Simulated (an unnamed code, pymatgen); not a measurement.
## An unknown phase: cell and symmetry from its lines

A single-phase powder gives the lines below with X-rays of λ = 0.8266 Å. It contains Ru, Ge and Cu.

Calculated pattern (pymatgen): kinematic powder X-ray diffraction, neutral independent atoms without anomalous dispersion, Lorentz-polarisation factor of an unpolarised beam without monochromator, no thermal factor. In this Laue class inequivalent planes fall at the same angle; a line is named by one strong member, which may differ between radiations. Listed are lines of intensity 0.1 or more between 0° and 40°.

```csv
2θ (°),I
9.067,19.9
13.655,4.7
16.415,43.3
18.192,11.3
22.816,95.2
23.765,100.0
25.483,8.6
27.434,2.6
27.509,0.7
29.021,8.9
30.092,15.8
30.765,5.6
33.180,30.8
36.607,6.0
36.664,0.5
36.863,4.7
37.847,7.7
39.242,2.7
39.484,8.7
```

Q: What are the crystal system, the lattice parameters and the possible space groups?

The lines index on hexagonal axes, where 1/d² = 4(h² + hk + k²)/(3a²) + l²/c². Least squares over the listed lines gives 4/(3a²) = 0.082734 and 1/c² = 0.036576 Å⁻².

```
2θ (°)  1/d² obs  hkl  1/d² calc
 9.067   0.03658  001    0.03658
13.655   0.08274  100    0.08273
16.415   0.11931  101    0.11931
18.192   0.14631  002    0.14630
22.816   0.22903  102    0.22904
23.765   0.24820  110    0.24820
25.483   0.28477  111    0.28478
27.434   0.32918  003    0.32919
27.509   0.33094  200    0.33094
29.021   0.36752  021    0.36751
30.092   0.39451  112    0.39451
30.765   0.41192  013    0.41192
33.180   0.47725  022    0.47724
36.607   0.57739  113    0.57739
36.664   0.57913  210    0.57914
36.863   0.58521  004    0.58522
37.847   0.61571  211    0.61572
39.242   0.66012  203    0.66012
39.484   0.66796  104    0.66795
```

Cell: a = 4.0145 Å, c = 5.2288 Å; volume 73.0 Å³.

In the true structure no condition holds for general hkl: the lattice is primitive. The space group sets no further condition on zones or rows. Absences alone leave P3, P-3, P312, P321, P3m1, P31m, P-31m, P-3m1, P6, P-6, P6/m, P622, P6mm, P-6m2, P-62m and P6/mmm; intensities must choose among them.

The lines alone don't give the cell's content. In the model, 1 formula unit of Cu2Ge2Ru fills the cell, 14.6 Å³ a site, density 8.50 g/cm³.

The pattern was computed from this structure, Cu2Ge2Ru, P-3m1 (no. 164):

| site | atom | x | y | z |
| --- | --- | --- | --- | --- |
| 1b | Ru | 0 | 0 | 1/2 |
| 2d | Ge | 2/3 | 1/3 | 0.7249 |
| 2d | Cu | 2/3 | 1/3 | 0.2066 |

A made-up structure: cell and coordinates come from a PBEsol relaxation of a made-up starting structure.

Wall times of the underlying runs (Cu2Ge2Ru), all on 4 threads of Arm Neoverse V1, shared host:

| program | run | level | atoms | k-mesh | cutoff | wall time |
| --- | --- | --- | --- | --- | --- | --- |
| pymatgen | X-ray powder pattern | – | – | – | – | 1.4 s |
| unnamed code | cell relaxation | PBEsol, spin-polarised | 5 | 8×8×5 | 420 eV | 66 s |

[Logs are printed without paths, hosts, clocks, repeated set-up lines and the standing remarks that a program may print on its own settings, such as how far it seeks lower states.]

[A formula made up here can match a known compound.]
